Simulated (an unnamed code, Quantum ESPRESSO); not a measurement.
# Charging Rh(111), 4 layers, one monolayer of H on top sites, part 2 of 6

How does the Fermi level of Rh(111), 4 layers, one monolayer of H on top sites move as charge is added against a counter-electrode?

Quantum ESPRESSO 7.5; plane-wave DFT, PBE, GBRV ultrasoft pseudopotentials; geometry by the unnamed code with PAW datasets.

So far. Step 2 (Geometry from the unnamed code): The relaxation lowers the energy by 32 meV an atom. Held were the atoms numbered 1 and 2; the forces quoted are those on the free ones.

### 3. SCF with pw.x: charge -0.0188 e

ESM with bc3 puts vacuum below and a metal electrode at the cell's upper end, z = c/2, which holds the counter charge and sets the zero of potential. tot_charge counts missing electrons, so a negative value adds electrons. The energies and forces that the log prints for charged cells are not used here.

Level of this step: plane-wave DFT, PBE, GBRV ultrasoft pseudopotentials (Quantum ESPRESSO 7.5).

q0.in reads:

```
&control
  prefix = 'q0'
  outdir = './out'
  pseudo_dir = './pseudo'
  calculation = 'scf'
  tprnfor = .true.
/
&system
  ibrav = 0
  nat = 5
  ntyp = 2
  ecutwfc = 40
  ecutrho = 200
  occupations = 'smearing'
  smearing = 'mv'
  degauss = 0.02
  assume_isolated = 'esm'
  esm_bc = 'bc3'
  tot_charge = -0.0188
/
&electrons
  conv_thr = 1e-08
  mixing_beta = 0.4
  electron_maxstep = 120
  mixing_mode = 'local-TF'
/
ATOMIC_SPECIES
  Rh  102.9055  rh_pbe_v1.4.uspp.F.UPF
  H   1.0080  h_pbe_v1.4.uspp.F.UPF
CELL_PARAMETERS angstrom
  2.68700576847903 -0.00000000002887 0.00000000000000
  1.34350288426451 2.32701525560373 0.00000000000000
  0.00000000000000 0.00000000000000 24.58179306880000
ATOMIC_POSITIONS crystal
  Rh  0.000000000000 0.000000000000 -0.079954514104
  Rh  0.333333333333 0.333333333333 0.009295729596
  Rh  0.666666666667 0.666666666667 0.099553387139
  Rh  0.000000000000 0.000000000000 0.189922190116
  H   -0.000000000000 0.000000000000 0.253660312865
K_POINTS automatic
  12 12 1 0 0 0
```

Run with:

```sh
> OMP_NUM_THREADS=1 mpirun -n 4 pw.x -nk 4 -in q0.in > q0.out
```

Log:

```text
Program PWSCF v.7.5 starts
[citation notice left out]

     Parallel version (MPI & OpenMP), running on       4 processor cores
     Number of MPI processes:                 4
     Threads/MPI process:                     1

     MPI processes distributed on     1 nodes
[...]
Current dimensions of program PWSCF are:
     Max number of different atomic species (ntypx) = 10
     Max number of k-points (npk) =  40000
     Max angular momentum in pseudopotentials (lmaxx) =  4
     Message from routine setup:
     using ibrav=0 with symmetry is DISCOURAGED, use correct ibrav instead

     K-points division:     npool     =       4
     Subspace diagonalization in iterative solution of the eigenvalue problem:
     a serial algorithm will be used

     G-vector sticks info
     --------------------
     sticks:   dense  smooth     PW     G-vecs:    dense   smooth      PW
     Sum         361     283     91                49661    35437    6665

     Using Slab Decomposition

     bravais-lattice index     =            0
     lattice parameter (alat)  =       5.0777  a.u.
     unit-cell volume          =    1037.2370 (a.u.)^3
     number of atoms/cell      =            5
     number of atomic types    =            2
     number of electrons       =        61.02
     number of Kohn-Sham states=           37
     kinetic-energy cutoff     =      40.0000  Ry
     charge density cutoff     =     200.0000  Ry
     scf convergence threshold =      1.0E-08
     mixing beta               =       0.4000
     number of iterations used =            8  local-TF  mixing
     Exchange-correlation=  SLA  PW   PBX  PBC
                           (   1   4   3   4   0   0   0)

     Effective Screening Medium Method
     =================================
     Boundary Conditions: Vacuum-Slab-Metal
     total charge in unit cell        =  -0.0188
     grid points for fit at edges     =        4

     celldm(1)=   5.077705  celldm(2)=   0.000000  celldm(3)=   0.000000
     celldm(4)=   0.000000  celldm(5)=   0.000000  celldm(6)=   0.000000

     crystal axes: (cart. coord. in units of alat)
               a(1) = (   1.000000  -0.000000   0.000000 )
               a(2) = (   0.500000   0.866025   0.000000 )
               a(3) = (   0.000000   0.000000   9.148396 )

     reciprocal axes: (cart. coord. in units 2 pi/alat)
               b(1) = (  1.000000 -0.577350  0.000000 )
               b(2) = (  0.000000  1.154701 -0.000000 )
               b(3) = ( -0.000000  0.000000  0.109309 )

     PseudoPot. # 1 for Rh read from file:
     ./pseudo/rh_pbe_v1.4.uspp.F.UPF
     Pseudo is Ultrasoft + core correction, Zval = 15.0
     Generated by new atomic code, or converted to UPF format
     Using radial grid of  969 points,  7 beta functions with:
                l(1) =   0
                l(2) =   0
                l(3) =   1
                l(4) =   1
                l(5) =   2
                l(6) =   2
                l(7) =   2
     Q(r) pseudized with  8 coefficients,  rinner =    1.200   1.200   1.200
                                                       1.200   1.200

     PseudoPot. # 2 for H  read from file:
     ./pseudo/h_pbe_v1.4.uspp.F.UPF
     Pseudo is Ultrasoft, Zval =  1.0
     Generated by new atomic code, or converted to UPF format
     Using radial grid of  615 points,  2 beta functions with:
                l(1) =   0
                l(2) =   0
     Q(r) pseudized with  8 coefficients,  rinner =    0.700

     atomic species   valence    mass     pseudopotential
     Rh               15.00   102.90550     Rh( 1.00)
     H                 1.00     1.00800     H ( 1.00)

      6 Sym. Ops. (no inversion) found

   Cartesian axes

     site n.     atom                  positions (alat units)
         1        Rh     tau(   1) = (   0.0000000   0.0000000  -0.7314556  )
         2        Rh     tau(   2) = (   0.5000000   0.2886751   0.0850410  )
         3        Rh     tau(   3) = (   1.0000000   0.5773503   0.9107538  )
         4        Rh     tau(   4) = (   0.0000000   0.0000000   1.7374834  )
         5        H      tau(   5) = (   0.0000000   0.0000000   2.3205850  )

     number of k points=    19  Marzari-Vanderbilt smearing, width (Ry)=  0.0200
                       cart. coord. in units 2pi/alat
        k(    1) = (   0.0000000   0.0000000   0.0000000), wk =   0.0138889
        k(    2) = (   0.0000000   0.0962250   0.0000000), wk =   0.0833333
        k(    3) = (   0.0000000   0.1924501   0.0000000), wk =   0.0833333
        k(    4) = (   0.0000000   0.2886751   0.0000000), wk =   0.0833333
        k(    5) = (   0.0000000   0.3849002   0.0000000), wk =   0.0833333
        k(    6) = (   0.0000000   0.4811252   0.0000000), wk =   0.0833333
        k(    7) = (  -0.0000000  -0.5773503   0.0000000), wk =   0.0416667
        k(    8) = (   0.0833333   0.1443376   0.0000000), wk =   0.0833333
        k(    9) = (   0.0833333   0.2405626   0.0000000), wk =   0.1666667
        k(   10) = (   0.0833333   0.3367877   0.0000000), wk =   0.1666667
[...]
k(   19) = (   0.3333333  -0.5773503   0.0000000), wk =   0.0277778

     Dense  grid:    49661 G-vectors     FFT dimensions: (  24,  24, 216)

     Smooth grid:    35437 G-vectors     FFT dimensions: (  24,  24, 192)

     Initial potential from superposition of free atoms

     starting charge      58.9996, renormalised to      61.0188

     negative rho (up, down):  2.384E-01 0.000E+00
     Starting wfcs are   49 randomized atomic wfcs

     Self-consistent Calculation

     iteration #  1     ecut=    40.00 Ry     beta= 0.40
     Davidson diagonalization with overlap
     ethr =  1.00E-02,  avg # of iterations =  1.6

     negative rho (up, down):  2.416E-01 0.000E+00

     total energy              =    -685.77167802 Ry
     estimated scf accuracy    <       6.51309330 Ry

     iteration #  2     ecut=    40.00 Ry     beta= 0.40
[...]
negative rho (up, down):  2.468E-01 0.000E+00

[...]
total energy              =    -685.82939116 Ry
     estimated scf accuracy    <       1.80154794 Ry

     iteration #  3     ecut=    40.00 Ry     beta= 0.40
[...]
negative rho (up, down):  2.631E-01 0.000E+00

[...]
iteration #  9     ecut=    40.00 Ry     beta= 0.40
[...]
c_bands:  1 eigenvalues not converged
     c_bands:  1 eigenvalues not converged
[...]
negative rho (up, down):  2.546E-01 0.000E+00

[...]
total energy              =    -685.86764383 Ry
     estimated scf accuracy    <       0.00944394 Ry

     iteration # 10     ecut=    40.00 Ry     beta= 0.40
[...]
negative rho (up, down):  2.543E-01 0.000E+00

[...]
total energy              =    -685.86755213 Ry
     estimated scf accuracy    <       0.01056125 Ry

     iteration # 11     ecut=    40.00 Ry     beta= 0.40
[...]
negative rho (up, down):  2.531E-01 0.000E+00

[...]
total energy              =    -685.86559442 Ry
     estimated scf accuracy    <       0.00667698 Ry

     iteration # 12     ecut=    40.00 Ry     beta= 0.40
[...]
c_bands:  1 eigenvalues not converged
[...]
negative rho (up, down):  2.493E-01 0.000E+00

[...]
total energy              =    -685.86265938 Ry
     estimated scf accuracy    <       0.00101347 Ry

     iteration # 13     ecut=    40.00 Ry     beta= 0.40
[...]
c_bands:  1 eigenvalues not converged
[...]
negative rho (up, down):  2.484E-01 0.000E+00

[...]
total energy              =    -685.86358151 Ry
     estimated scf accuracy    <       0.00127913 Ry

     iteration # 14     ecut=    40.00 Ry     beta= 0.40
[...]
negative rho (up, down):  2.481E-01 0.000E+00

[...]
total energy              =    -685.86497700 Ry
     estimated scf accuracy    <       0.00071331 Ry

[...]
iteration # 24     ecut=    40.00 Ry     beta= 0.40
[...]
negative rho (up, down):  2.447E-01 0.000E+00

[...]
total energy              =    -685.86524932 Ry
     estimated scf accuracy    <       0.00000034 Ry

     iteration # 25     ecut=    40.00 Ry     beta= 0.40
[...]
negative rho (up, down):  2.447E-01 0.000E+00

[...]
total energy              =    -685.86525457 Ry
     estimated scf accuracy    <       0.00000091 Ry

     iteration # 26     ecut=    40.00 Ry     beta= 0.40
[...]
negative rho (up, down):  2.446E-01 0.000E+00

[...]
total energy              =    -685.86528018 Ry
     estimated scf accuracy    <       0.00000062 Ry

     iteration # 27     ecut=    40.00 Ry     beta= 0.40
[...]
negative rho (up, down):  2.446E-01 0.000E+00

[...]
total energy              =    -685.86528620 Ry
     estimated scf accuracy    <       0.00000012 Ry

     iteration # 28     ecut=    40.00 Ry     beta= 0.40
[...]
negative rho (up, down):  2.447E-01 0.000E+00

[...]
total energy              =    -685.86525719 Ry
     estimated scf accuracy    <       0.00000013 Ry

     iteration # 29     ecut=    40.00 Ry     beta= 0.40
[...]
negative rho (up, down):  2.447E-01 0.000E+00

[...]
total energy              =    -685.86523712 Ry
     estimated scf accuracy    <       0.00000003 Ry

     iteration # 30     ecut=    40.00 Ry     beta= 0.40
[...]
negative rho (up, down):  2.447E-01 0.000E+00

[...]
total energy              =    -685.86523080 Ry
     estimated scf accuracy    <       0.00000001 Ry

     iteration # 31     ecut=    40.00 Ry     beta= 0.40
[...]
negative rho (up, down):  2.447E-01 0.000E+00

[...]
End of self-consistent calculation

          k = 0.0000 0.0000 0.0000 (  4437 PWs)   bands (ev):

   -49.4626 -49.1715 -48.9524 -48.9524 -48.8837 -48.8837 -48.8612 -48.6471
   -48.6271 -48.6271 -48.5778 -48.5778  -9.9945  -8.9689  -8.3054  -8.0977
    -7.6542  -5.6340  -5.4580  -5.4580  -5.3313  -5.3313  -5.2402  -4.9842
    -4.9842  -4.8827  -4.8827  -3.7077  -3.4549  -3.4549  -3.2168  -3.2168
    -2.5738  -2.5738  -2.0793  -2.0793  -1.8222

          k = 0.0000 0.0962 0.0000 (  4363 PWs)   bands (ev):

   -49.4511 -49.1721 -48.9883 -48.9626 -48.9285 -48.8921 -48.8527 -48.6644
   -48.6446 -48.6359 -48.6138 -48.5866  -9.7587  -8.7566  -8.0990  -7.8684
    -7.5527  -5.7057  -5.6465  -5.5900  -5.2803  -5.1902  -5.1788  -5.1059
    -4.9110  -4.8224  -4.7129  -4.2535  -3.6061  -3.5872  -3.2055  -3.1914
    -2.9487  -2.5719  -2.0661  -1.9533  -0.6401

          k = 0.0000 0.1925 0.0000 (  4385 PWs)   bands (ev):

   -49.4203 -49.1899 -49.0782 -49.0227 -48.9905 -48.9154 -48.8508 -48.7621
   -48.7164 -48.6600 -48.6353 -48.6110  -9.1279  -8.2497  -7.6200  -7.3746
    -7.2257  -6.2104  -5.9621  -5.7947  -5.3066  -5.2782  -4.9299  -4.8934
    -4.8499  -4.7675  -4.4014  -4.2429  -4.0909  -3.6958  -3.6570  -3.1954
    -2.6929  -2.5761  -2.0367  -1.0638   0.7292

          k = 0.0000 0.2887 0.0000 (  4409 PWs)   bands (ev):

   -49.3846 -49.2782 -49.1873 -49.0940 -49.0280 -48.9473 -48.9009 -48.8528
   -48.8345 -48.6927 -48.6441 -48.6282  -8.3985  -7.8753  -7.4834  -7.2187
    -6.9030  -6.6347  -6.2269  -5.7639  -5.5244  -5.1051  -4.8099  -4.8064
    -4.5778  -4.3088  -4.1759  -3.9313  -3.6153  -3.5445  -3.2604  -3.0284
    -2.5802  -2.2423  -2.0057  -0.1383   2.0340

          k = 0.0000 0.3849 0.0000 (  4445 PWs)   bands (ev):

   -49.4173 -49.3825 -49.2633 -49.1388 -49.0653 -49.0113 -48.9792 -48.9569
   -48.8455 -48.7254 -48.6770 -48.6216  -8.1125  -8.0109  -7.6854  -7.4273
    -7.1735  -6.8328  -6.3331  -5.7570  -5.3610  -4.9728  -4.8897  -4.1091
    -4.0587  -3.8136  -3.2554  -3.2521  -2.7453  -2.6651  -2.6166  -2.4563
    -2.3478  -1.9540  -1.6348   0.7545   3.2470

          k = 0.0000 0.4811 0.0000 (  4425 PWs)   bands (ev):

   -49.5108 -49.4569 -49.2693 -49.1953 -49.0921 -49.0702 -49.0135 -49.0026
   -48.8478 -48.7491 -48.7010 -48.6170  -8.3065  -8.1938  -7.9786  -7.6225
    -7.3730  -6.9988  -6.2888  -5.8334  -5.5194  -5.1302  -4.3573  -4.1770
    -3.5475  -3.0153  -2.7680  -2.2494  -2.1084  -1.9051  -1.8350  -1.7379
    -1.6722  -0.8185  -0.5954   1.3714   3.6151

[...]
the Fermi energy is    -2.5153 ev

!    total energy              =    -685.86522452 Ry
     estimated scf accuracy    <          7.1E-10 Ry
     smearing contrib. (-TS)   =       0.00014778 Ry
     internal energy E=F+TS    =    -685.86537229 Ry

     The total energy is F=E-TS. E is the sum of the following terms:
     one-electron contribution =  -74427.68131683 Ry
     hartree contribution      =   37216.29867050 Ry
     xc contribution           =    -120.34991458 Ry
     ewald contribution        =   36645.86718861 Ry

     convergence has been achieved in  31 iterations

     negative rho (up, down):  2.447E-01 0.000E+00

     Forces acting on atoms (cartesian axes, Ry/au):

     atom    1 type  1   force =     0.00000000    0.00000000    0.00535127
     atom    2 type  1   force =     0.00000000    0.00000000   -0.00595360
     atom    3 type  1   force =     0.00000000    0.00000000    0.00122652
     atom    4 type  1   force =    -0.00000000   -0.00000000   -0.00140566
     atom    5 type  2   force =    -0.00000000   -0.00000000    0.00092588

     Total force =     0.008272     Total SCF correction =     0.000197

[...]
=------------------------------------------------------------------------------=
   JOB DONE.
=------------------------------------------------------------------------------=
[...]
```

This step gave:

```
Fermi energy                                                   : -2.515 eV
vacuum line at the lower end of the cell, over the Fermi level : 5.172 eV
slope of the potential above                                   : -0.5431 eV/Å
vacuum line at the upper end of the cell, over the Fermi level : 2.516 eV
```

The potential energy, planar mean oscillates, so the rows of the table below give means over windows of 2.28 Å about each position, cut where the curve ends. Its maxima inside the range that stand out by 2 % of the span (Å: eV): -0.9: -0.640, 1.4: -0.586, 3.5: -0.654, 7.4: 5.00. Its minima: -1.9: -18.9, 0.2: -19.2, 2.5: -19.0, 4.7: -19.0.

Electrostatic potential energy of an electron; zero at the Fermi level. Table of potential energy, planar mean by z; means over each step:

```csv
z (Å),"potential energy, planar mean (eV)"
-11.15,5.17
-8.87,5.17
-6.59,5.17
-4.31,4.74
-2.03,-9.00
0.25,-9.59
2.53,-9.58
4.81,-8.82
7.09,4.05
9.37,4.10
11.65,3.03
```

The run needed 31 iterations to bring the estimated error under 1e-08 Ry.

Inside the slab this potential holds the local part of the pseudopotentials, which can be repulsive at the nuclei; only its value in the vacuum has a meaning of its own.

Gauss's law asks for a slope of 180.95 q/A = -0.544 eV/Å in the gap; the run gives -0.543.

### 4. SCF with pw.x: charge -0.0094 e

The charge is stepped; where the run before has converged, its density is the start.

q1.in, as its differences from the input of step 3:

```diff
@@ -1,3 +1,3 @@
 &control
-  prefix = 'q0'
+  prefix = 'q1'
   outdir = './out'
@@ -18,3 +18,3 @@
   esm_bc = 'bc3'
-  tot_charge = -0.0188
+  tot_charge = -0.0094
 /
@@ -25,2 +25,3 @@
   mixing_mode = 'local-TF'
+  startingpot = 'file'
 /
```

Run with:

```sh
> cp -r out/q0.save out/q1.save
> OMP_NUM_THREADS=1 mpirun -n 4 pw.x -nk 4 -in q1.in > q1.out
```

Log:

```text
[banner, memory and clock lines left out]
Program PWSCF v.7.5 starts
[...]
Message from routine setup:
[...]
number of electrons       =        61.01
     number of Kohn-Sham states=           37
     kinetic-energy cutoff     =      40.0000  Ry
     charge density cutoff     =     200.0000  Ry
[...]
number of k points=    19  Marzari-Vanderbilt smearing, width (Ry)=  0.0200
[...]
Dense  grid:    49661 G-vectors     FFT dimensions: (  24,  24, 216)
[...]
The initial density is read from file :
[...]
negative rho (up, down):  2.446E-01 0.000E+00
     Starting wfcs are   49 randomized atomic wfcs
[...]
negative rho (up, down):  2.448E-01 0.000E+00
[...]
estimated scf accuracy    <       3.70917072 Ry
[...]
negative rho (up, down):  2.448E-01 0.000E+00
[...]
estimated scf accuracy    <       1.53059690 Ry
[...]
negative rho (up, down):  2.449E-01 0.000E+00
[...]
estimated scf accuracy    <       0.05847662 Ry
[...]
negative rho (up, down):  2.450E-01 0.000E+00
[...]
estimated scf accuracy    <       0.03394334 Ry
[...]
negative rho (up, down):  2.449E-01 0.000E+00
[...]
estimated scf accuracy    <       0.00202165 Ry
[...]
negative rho (up, down):  2.448E-01 0.000E+00
[...]
estimated scf accuracy    <       0.00797493 Ry
[...]
negative rho (up, down):  2.445E-01 0.000E+00
[...]
estimated scf accuracy    <       0.00753922 Ry
[...]
negative rho (up, down):  2.445E-01 0.000E+00
[...]
estimated scf accuracy    <       0.00472826 Ry
[...]
negative rho (up, down):  2.446E-01 0.000E+00
[...]
estimated scf accuracy    <       0.00213036 Ry
[...]
negative rho (up, down):  2.446E-01 0.000E+00
[...]
estimated scf accuracy    <       0.00011461 Ry
[...]
negative rho (up, down):  2.446E-01 0.000E+00
[...]
estimated scf accuracy    <       0.00019029 Ry
[...]
negative rho (up, down):  2.446E-01 0.000E+00
[...]
estimated scf accuracy    <       0.00020012 Ry
[...]
negative rho (up, down):  2.445E-01 0.000E+00
[...]
estimated scf accuracy    <       0.00006099 Ry
[...]
negative rho (up, down):  2.444E-01 0.000E+00
[...]
estimated scf accuracy    <       0.00132252 Ry
[...]
negative rho (up, down):  2.444E-01 0.000E+00
[...]
estimated scf accuracy    <       0.00095576 Ry
[...]
negative rho (up, down):  2.444E-01 0.000E+00
[...]
estimated scf accuracy    <       0.00043968 Ry
[...]
negative rho (up, down):  2.446E-01 0.000E+00
[...]
estimated scf accuracy    <       0.00008231 Ry
[...]
negative rho (up, down):  2.447E-01 0.000E+00
[...]
estimated scf accuracy    <       0.00009232 Ry
[...]
negative rho (up, down):  2.447E-01 0.000E+00
[...]
estimated scf accuracy    <       0.00002705 Ry
[...]
negative rho (up, down):  2.446E-01 0.000E+00
[...]
estimated scf accuracy    <       0.00000650 Ry
[...]
negative rho (up, down):  2.446E-01 0.000E+00
[...]
estimated scf accuracy    <       0.00001125 Ry
[...]
negative rho (up, down):  2.446E-01 0.000E+00
[...]
estimated scf accuracy    <       0.00000520 Ry
[...]
negative rho (up, down):  2.447E-01 0.000E+00
[...]
estimated scf accuracy    <       0.00000060 Ry
[...]
negative rho (up, down):  2.446E-01 0.000E+00
[...]
estimated scf accuracy    <       0.00000102 Ry
[...]
negative rho (up, down):  2.446E-01 0.000E+00
[...]
estimated scf accuracy    <       0.00000006 Ry
[...]
negative rho (up, down):  2.446E-01 0.000E+00
[...]
estimated scf accuracy    <       0.00000005 Ry
[...]
negative rho (up, down):  2.446E-01 0.000E+00
[...]
estimated scf accuracy    <       0.00000006 Ry
[...]
negative rho (up, down):  2.446E-01 0.000E+00
[...]
estimated scf accuracy    <       0.00000009 Ry
[...]
negative rho (up, down):  2.447E-01 0.000E+00
[...]
estimated scf accuracy    <       0.00000002 Ry
[...]
negative rho (up, down):  2.447E-01 0.000E+00
[...]
the Fermi energy is    -4.0491 ev
!    total energy              =    -685.86295487 Ry
     estimated scf accuracy    <          9.2E-09 Ry
     smearing contrib. (-TS)   =       0.00012275 Ry
     internal energy E=F+TS    =    -685.86307762 Ry
[...]
one-electron contribution =  -74420.83917658 Ry
     hartree contribution      =   37209.45353762 Ry
     xc contribution           =    -120.34462726 Ry
     ewald contribution        =   36645.86718861 Ry
     convergence has been achieved in  30 iterations
     negative rho (up, down):  2.447E-01 0.000E+00
[...]
Total force =     0.008207     Total SCF correction =     0.000778
[...]
```

This step gave:

- Fermi energy: -4.049 eV
- vacuum line at the lower end of the cell, over the Fermi level: 5.179 eV
- slope of the potential above: -0.2715 eV/Å
- vacuum line at the upper end of the cell, over the Fermi level: 4.049 eV

The electrode's potential over the Fermi level goes from 2.516 to 4.049 eV, the far face's from 5.172 to 5.179 eV.

(Continued in part 3 of 6.)

[Logs are printed without paths, hosts, clocks, repeated set-up lines and the standing remarks that a program may print on its own settings, such as how far it seeks lower states.]

[Hosts, paths, dates, database ids (printed as entryN), source tags and the programs' standing remarks are cut or masked in the printed files.]

[Maps of the electrostatic potential energy from the unnamed code leave out the sawtooth potential of an applied field or a dipole correction, so their vacuum need not be flat; planar profiles and work functions include it.]
